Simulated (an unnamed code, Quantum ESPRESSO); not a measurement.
## Quantum ESPRESSO and the unnamed code on the carriers of Ca2SeO (invented, started as CuAu-ordered zincblende)

Aim: do two plane-wave programs agree on the gap, masses and deformation potentials of Ca2SeO (invented, started as CuAu-ordered zincblende)?

Method: DFT PBEsol, scalar-relativistic, plane waves, GBRV ultrasoft pseudopotentials, in the first sound run; inputs show where later runs differ, in Quantum ESPRESSO 7.5 and the unnamed code.

### 1. The structure

It takes space group P4/mmm (No. 123, tetragonal). The conventional cell has a = 4.569 Å, b = 4.569 Å, c = 3.948 Å, α = 90.00°, β = 90.00°, γ = 90.00°. Nearest to O lie 4 Ca at 2.28 Å. Se has 8 Ca at 3.02 Å nearest. Nearest to Ca lie 2 O at 2.28 Å and 4 Se at 3.02 Å. Farther neighbours and most contacts between anions are not listed.

Structure file:

```cif
data_structure
_symmetry_space_group_name_H-M 'P 1'
_symmetry_Int_Tables_number 1
_cell_length_a 4.5693
_cell_length_b 4.5693
_cell_length_c 3.9475
_cell_angle_alpha 90.000
_cell_angle_beta 90.000
_cell_angle_gamma 90.000
_cell_volume 82.42
loop_
_atom_site_label
_atom_site_type_symbol
_atom_site_fract_x
_atom_site_fract_y
_atom_site_fract_z
_atom_site_occupancy
O1 O 0.00000 0.00000 0.00000 1
Se2 Se 0.50000 0.50000 0.50000 1
Ca3 Ca 0.00000 0.50000 0.00000 1
Ca4 Ca 0.50000 0.00000 0.00000 1
```

### 2. Ground state, Quantum ESPRESSO

The self-consistent density of the unstrained cell, on which its band runs build.

scf.in

```
 &control
    calculation='scf',
    prefix='x',
    outdir='./tmp',
    pseudo_dir='./pseudo',
    tprnfor=.true.,
    tstress=.true.,
 /
 &system
    ibrav=0,
    nat=4,
    ntyp=3,
    ecutwfc=45.0,
    ecutrho=270.0,
    occupations='fixed',
    nbnd=18,
 /
 &electrons
    conv_thr=1.0d-12,
    mixing_beta=0.7,
    electron_maxstep=100,
 /
ATOMIC_SPECIES
 O      15.9990  O.upf
 Se     78.9710  Se.upf
 Ca     40.0780  Ca.upf
CELL_PARAMETERS angstrom
     4.569272254    0.000000000    0.000000000
     0.000000000    4.569272254    0.000000000
     0.000000000    0.000000000    3.947501312
ATOMIC_POSITIONS crystal
 O      0.000000000   0.000000000   0.000000000
 Se     0.500000000   0.500000000   0.500000000
 Ca     0.000000000   0.500000000   0.000000000
 Ca     0.500000000   0.000000000   1.000000000
K_POINTS automatic
 6 6 4 0 0 0
```

On the command line:

```sh
$ OMP_NUM_THREADS=1 mpirun -n 4 pw.x -nk 4 -in scf.in > scf.out
```

What it wrote:

```text
Program PWSCF v.7.5

     This program is part of the open-source Quantum ESPRESSO suite
     for quantum simulation of materials; please cite
         "P. Giannozzi et al., J. Phys.:Condens. Matter 21 395502 (2009);
         "P. Giannozzi et al., J. Phys.:Condens. Matter 29 465901 (2017);
         "P. Giannozzi et al., J. Chem. Phys. 152 154105 (2020);
     in publications or presentations arising from this work. More details at

     Message from routine setup:
     using ibrav=0 with symmetry is DISCOURAGED, use correct ibrav instead

     G-vector sticks info
     --------------------
     sticks:   dense  smooth     PW     G-vecs:    dense   smooth      PW
     Sum        1605    1069    325                41667    22707    3805

     Using Slab Decomposition

     bravais-lattice index     =            0
     lattice parameter (alat)  =       8.6347  a.u.
     unit-cell volume          =     556.1769 (a.u.)^3
     number of atoms/cell      =            4
     number of atomic types    =            3
     number of electrons       =        32.00
     number of Kohn-Sham states=           18
     kinetic-energy cutoff     =      45.0000  Ry
     charge density cutoff     =     270.0000  Ry
     scf convergence threshold =      1.0E-12
     mixing beta               =       0.7000
     number of iterations used =            8  plain     mixing
     Exchange-correlation= SLA  PW   PSX  PSC
                           (   1   4  10   8   0   0   0)

     celldm(1)=   8.634673  celldm(2)=   0.000000  celldm(3)=   0.000000
     celldm(4)=   0.000000  celldm(5)=   0.000000  celldm(6)=   0.000000

     crystal axes: (cart. coord. in units of alat)
               a(1) = (   1.000000   0.000000   0.000000 )
               a(2) = (   0.000000   1.000000   0.000000 )
               a(3) = (   0.000000   0.000000   0.863923 )

     reciprocal axes: (cart. coord. in units 2 pi/alat)
               b(1) = (  1.000000  0.000000  0.000000 )
               b(2) = (  0.000000  1.000000  0.000000 )
               b(3) = (  0.000000  0.000000  1.157510 )

     PseudoPot. # 1 for O  read from file:
     ./pseudo/O.upf
     Pseudo is Ultrasoft + core correction, Zval =  6.0
     Using radial grid of  737 points,  5 beta functions with:
                l(1) =   0
                l(2) =   0
                l(3) =   1
                l(4) =   1
                l(5) =   2
     Q(r) pseudized with  8 coefficients,  rinner =    0.900   0.900   0.900
                                                       0.900   0.900

     PseudoPot. # 2 for Se read from file:
     ./pseudo/Se.upf
     Pseudo is Ultrasoft + core correction, Zval =  6.0
     Using radial grid of  877 points,  6 beta functions with:
                l(1) =   0
                l(2) =   0
                l(3) =   1
                l(4) =   1
                l(5) =   2
                l(6) =   2
     Q(r) pseudized with  8 coefficients,  rinner =    1.300   1.300   1.300
                                                       1.300   1.300

     PseudoPot. # 3 for Ca read from file:
     ./pseudo/Ca.upf
     Pseudo is Ultrasoft + core correction, Zval = 10.0
     Using radial grid of  845 points,  6 beta functions with:
                l(1) =   0
                l(2) =   0
                l(3) =   1
                l(4) =   1
                l(5) =   2
                l(6) =   2
     Q(r) pseudized with  8 coefficients,  rinner =    1.500   1.500   1.500
                                                       1.500   1.500

     atomic species   valence    mass     pseudopotential
     O                 6.00    15.99900     O ( 1.00)
     Se                6.00    78.97100     Se( 1.00)
     Ca               10.00    40.07800     Ca( 1.00)

     16 Sym. Ops., with inversion, found

   Cartesian axes

     site n.     atom                  positions (alat units)
         1        O      tau(   1) = (   0.0000000   0.0000000   0.0000000  )
         2        Se     tau(   2) = (   0.5000000   0.5000000   0.4319617  )
         3        Ca     tau(   3) = (   0.0000000   0.5000000   0.0000000  )
         4        Ca     tau(   4) = (   0.5000000   0.0000000   0.8639234  )

     number of k points=    30
                       cart. coord. in units 2pi/alat
        k(    1) = (   0.0000000   0.0000000   0.0000000), wk =   0.0138889
        k(    2) = (   0.0000000   0.0000000   0.2893775), wk =   0.0277778
        k(    3) = (   0.0000000   0.0000000  -0.5787550), wk =   0.0138889
        k(    4) = (   0.0000000   0.1666667   0.0000000), wk =   0.0555556
        k(    5) = (   0.0000000   0.1666667   0.2893775), wk =   0.1111111
        k(    6) = (   0.0000000   0.1666667  -0.5787550), wk =   0.0555556
        k(    7) = (   0.0000000   0.3333333   0.0000000), wk =   0.0555556
        k(    8) = (   0.0000000   0.3333333   0.2893775), wk =   0.1111111
        k(    9) = (   0.0000000   0.3333333  -0.5787550), wk =   0.0555556
        k(   10) = (   0.0000000  -0.5000000   0.0000000), wk =   0.0277778
        k(   11) = (   0.0000000  -0.5000000   0.2893775), wk =   0.0555556
        k(   12) = (   0.0000000  -0.5000000  -0.5787550), wk =   0.0277778
        k(   13) = (   0.1666667   0.1666667   0.0000000), wk =   0.0555556
        k(   14) = (   0.1666667   0.1666667   0.2893775), wk =   0.1111111
        k(   15) = (   0.1666667   0.1666667  -0.5787550), wk =   0.0555556
        k(   16) = (   0.1666667   0.3333333   0.0000000), wk =   0.1111111
[...]
k(   23) = (   0.3333333   0.3333333   0.2893775), wk =   0.1111111
        k(   24) = (   0.3333333   0.3333333  -0.5787550), wk =   0.0555556
        k(   25) = (   0.3333333  -0.5000000   0.0000000), wk =   0.0555556
        k(   26) = (   0.3333333  -0.5000000   0.2893775), wk =   0.1111111
        k(   27) = (   0.3333333  -0.5000000  -0.5787550), wk =   0.0555556
        k(   28) = (  -0.5000000  -0.5000000   0.0000000), wk =   0.0138889
        k(   29) = (  -0.5000000  -0.5000000   0.2893775), wk =   0.0277778
        k(   30) = (  -0.5000000  -0.5000000  -0.5787550), wk =   0.0138889

     Dense  grid:    41667 G-vectors     FFT dimensions: (  45,  45,  40)

     Smooth grid:    22707 G-vectors     FFT dimensions: (  40,  40,  32)

     Check: negative core charge=   -0.000002

     Initial potential from superposition of free atoms

     starting charge      31.9896, renormalised to      32.0000
     Starting wfcs are   28 randomized atomic wfcs

     per-process dynamical memory:    61.5 Mb

     Self-consistent Calculation

     iteration #  1     ecut=    45.00 Ry     beta= 0.70
     Davidson diagonalization with overlap
[...]
iteration #  8     ecut=    45.00 Ry     beta= 0.70
     Davidson diagonalization with overlap
     ethr =  2.57E-07,  avg # of iterations =  3.9

     total energy              =    -225.74691165 Ry
     estimated scf accuracy    <       0.00000077 Ry

     iteration #  9     ecut=    45.00 Ry     beta= 0.70
     Davidson diagonalization with overlap
     ethr =  2.41E-09,  avg # of iterations =  9.2

     total energy              =    -225.74691502 Ry
     estimated scf accuracy    <       0.00000083 Ry

     iteration # 10     ecut=    45.00 Ry     beta= 0.70
     Davidson diagonalization with overlap
     ethr =  2.41E-09,  avg # of iterations =  2.1

     total energy              =    -225.74691504 Ry
     estimated scf accuracy    <       0.00000010 Ry

     iteration # 11     ecut=    45.00 Ry     beta= 0.70
     Davidson diagonalization with overlap
     ethr =  3.01E-10,  avg # of iterations =  4.1

     total energy              =    -225.74691509 Ry
     estimated scf accuracy    <       0.00000003 Ry

     iteration # 12     ecut=    45.00 Ry     beta= 0.70
     Davidson diagonalization with overlap
     ethr =  8.07E-11,  avg # of iterations =  2.7

     total energy              =    -225.74691509 Ry
     estimated scf accuracy    <          4.2E-09 Ry

     iteration # 13     ecut=    45.00 Ry     beta= 0.70
     Davidson diagonalization with overlap
     ethr =  1.32E-11,  avg # of iterations =  3.7

     total energy              =    -225.74691509 Ry
     estimated scf accuracy    <          3.5E-12 Ry

     iteration # 14     ecut=    45.00 Ry     beta= 0.70
     Davidson diagonalization with overlap
     ethr =  1.00E-13,  avg # of iterations =  7.1

     total energy              =    -225.74691509 Ry
     estimated scf accuracy    <          2.3E-11 Ry

     iteration # 15     ecut=    45.00 Ry     beta= 0.70
     Davidson diagonalization with overlap
     ethr =  1.00E-13,  avg # of iterations =  2.0

     End of self-consistent calculation

          k = 0.0000 0.0000 0.0000 (  2771 PWs)   bands (ev):

   -32.6417 -32.5293 -14.0132 -14.0132 -13.7907 -13.6720 -13.4891 -13.4891
    -9.0511  -5.5488   4.8373   4.8373   5.4087   6.0667   6.0667   6.2705
     8.0994   9.3598

          k = 0.0000 0.0000 0.2894 (  2812 PWs)   bands (ev):

   -32.6390 -32.5272 -14.0050 -14.0050 -13.8525 -13.7061 -13.4862 -13.4862
    -9.0309  -5.3025   3.7010   4.7275   4.7275   5.6361   5.8287   5.8287
     9.5296   9.6926

          k = 0.0000 0.0000-0.5788 (  2816 PWs)   bands (ev):

   -32.6362 -32.5251 -13.9967 -13.9967 -13.9129 -13.7400 -13.4832 -13.4832
    -9.0110  -5.0279   2.5622   4.5863   4.5863   5.3014   5.6834   5.6834
     9.7195  11.8976

          k = 0.0000 0.1667 0.0000 (  2833 PWs)   bands (ev):

   -32.6339 -32.5366 -14.0100 -13.9896 -13.7820 -13.6792 -13.5678 -13.5143
    -8.9101  -5.4959   4.4952   4.8771   5.3572   5.5149   5.8940   6.1088
     8.3373   9.7480

          k = 0.0000 0.1667 0.2894 (  2827 PWs)   bands (ev):

   -32.6312 -32.5344 -14.0006 -13.9815 -13.8413 -13.7144 -13.5634 -13.5112
    -8.8914  -5.2815   3.7368   4.4294   4.7708   5.3554   5.7220   5.8746
     9.7711   9.9013

          k = 0.0000 0.1667-0.5788 (  2848 PWs)   bands (ev):

   -32.6285 -32.5323 -13.9909 -13.9735 -13.8993 -13.7494 -13.5593 -13.5081
    -8.8729  -5.0458   2.6883   4.3027   4.6330   5.3511   5.5989   5.6204
     9.9199  11.5594

          k = 0.0000 0.3333 0.0000 (  2824 PWs)   bands (ev):

   -32.6128 -32.5566 -13.9862 -13.9326 -13.7588 -13.7335 -13.6993 -13.5744
    -8.6301  -5.3876   3.9265   4.6733   4.9947   5.2532   5.5603   5.8421
     8.8698  10.0545

          k = 0.0000 0.3333 0.2894 (  2842 PWs)   bands (ev):

   -32.6103 -32.5544 -13.9746 -13.9250 -13.8122 -13.7380 -13.7261 -13.5710
    -8.6145  -5.2398   3.7916   4.0146   4.7819   4.8769   5.5103   5.8495
    10.1536  10.3247

          k = 0.0000 0.3333-0.5788 (  2862 PWs)   bands (ev):

[...]
10.3700  10.9870

          k = 0.0000-0.5000 0.0000 (  2838 PWs)   bands (ev):

[...]
9.2041  10.3953

          k = 0.0000-0.5000 0.2894 (  2826 PWs)   bands (ev):

[...]
10.2870  10.7845

          k = 0.0000-0.5000-0.5788 (  2864 PWs)   bands (ev):

[...]
10.6481  10.7335

          k = 0.1667 0.1667 0.0000 (  2829 PWs)   bands (ev):

[...]
8.5627   9.9378

          k = 0.1667 0.1667 0.2894 (  2830 PWs)   bands (ev):

[...]
k = 0.1667 0.1667-0.5788 (  2846 PWs)   bands (ev):

[...]
k = 0.1667 0.3333 0.0000 (  2826 PWs)   bands (ev):

[...]
k = 0.1667 0.3333 0.2894 (  2837 PWs)   bands (ev):

[...]
k = 0.1667 0.3333-0.5788 (  2830 PWs)   bands (ev):

[...]
k = 0.1667-0.5000 0.0000 (  2808 PWs)   bands (ev):

[...]
k = 0.1667-0.5000 0.2894 (  2844 PWs)   bands (ev):

[...]
k = 0.1667-0.5000-0.5788 (  2852 PWs)   bands (ev):

[...]
k = 0.3333 0.3333 0.0000 (  2837 PWs)   bands (ev):

[...]
k = 0.3333 0.3333 0.2894 (  2846 PWs)   bands (ev):

[...]
10.1855  10.8951

          k = 0.3333 0.3333-0.5788 (  2826 PWs)   bands (ev):

[...]
10.0218  10.3932

          k = 0.3333-0.5000 0.0000 (  2826 PWs)   bands (ev):

[...]
10.1343  10.5978

          k = 0.3333-0.5000 0.2894 (  2840 PWs)   bands (ev):

[...]
10.4033  10.5731

          k = 0.3333-0.5000-0.5788 (  2840 PWs)   bands (ev):

   -32.5787 -32.5785 -14.2117 -14.1412 -13.8124 -13.8094 -13.6588 -13.3301
    -8.1227  -5.1581   3.5425   4.2273   4.2763   4.4106   4.7420   5.2543
     9.9448  10.0485

          k =-0.5000-0.5000 0.0000 (  2860 PWs)   bands (ev):

   -32.5830 -32.5830 -14.3050 -14.2304 -13.7247 -13.7247 -13.6290 -13.2887
    -8.0293  -5.1134   3.1900   3.1900   4.7474   4.7474   4.8098   5.5038
    10.6011  10.6011

          k =-0.5000-0.5000 0.2894 (  2840 PWs)   bands (ev):

   -32.5806 -32.5806 -14.2975 -14.2053 -13.7669 -13.7669 -13.6261 -13.2866
    -8.0177  -5.1449   3.5934   3.5934   4.2538   4.7560   4.7560   5.0272
    10.4465  10.4465

          k =-0.5000-0.5000-0.5788 (  2856 PWs)   bands (ev):

   -32.5782 -32.5782 -14.2900 -14.1799 -13.8085 -13.8085 -13.6233 -13.2845
    -8.0060  -5.1777   3.8098   4.1025   4.1025   4.6316   4.7293   4.7293
     9.7942   9.7942

     highest occupied, lowest unoccupied level (ev):     6.2705    8.0994

!    total energy              =    -225.74691509 Ry
     estimated scf accuracy    <          4.3E-13 Ry

     The total energy is the sum of the following terms:
     one-electron contribution =     -74.63888115 Ry
     hartree contribution      =      49.02331523 Ry
     xc contribution           =     -60.43167726 Ry
     ewald contribution        =    -139.69967192 Ry

     convergence has been achieved in  15 iterations

     Forces acting on atoms (cartesian axes, Ry/au):

     atom    1 type  1   force =     0.00000000    0.00000000    0.00000000
     atom    2 type  2   force =     0.00000000    0.00000000    0.00000000
     atom    3 type  3   force =     0.00000000    0.00000000    0.00000000
     atom    4 type  3   force =     0.00000000    0.00000000    0.00000000

     Total force =     0.000000     Total SCF correction =     0.000000

     Computing stress (Cartesian axis) and pressure

          total   stress  (Ry/bohr**3)                   (kbar)     P=       -0.07
  -0.00000004   0.00000000   0.00000000           -0.01        0.00        0.00
   0.00000000  -0.00000004   0.00000000            0.00       -0.01        0.00
   0.00000000   0.00000000  -0.00000139            0.00        0.00       -0.21

     Writing all to output data dir ./tmp/x.save/ :
     XML data file, charge density, pseudopotentials, collected wavefunctions

   JOB DONE.
```

It took 16 s on 4 MPI ranks of Intel Xeon Platinum 8375C at 2.90GHz (Ice Lake), shared host; peak memory 0.11 GiB; 62 s of CPU time.

A gap read on the k-mesh alone can miss the band edges.

Numbers from this step:

| Quantity | Value |
| --- | --- |
| free energy | -3071.4433 eV |
| energy per atom | -767.8608 eV |
| volume per atom | 20.60 Å³ |
| pressure | -0.007667 GPa |
| gap on the ground-state mesh | 1.829 eV |

At this level the gap is 1.83 eV on the k-mesh of the self-consistent run, which can miss the band edges.

(Part 1 of 5 ends here.)

[Launcher and loader lines and one remark on files are left out of these logs.]

[Logs are printed without paths, hosts, clocks, repeated set-up lines and the standing remarks that a program may print on its own settings, such as how far it seeks lower states.]

[Hosts, paths, dates, database ids (printed as entryN), source tags and the programs' standing remarks are cut or masked in the printed files.]
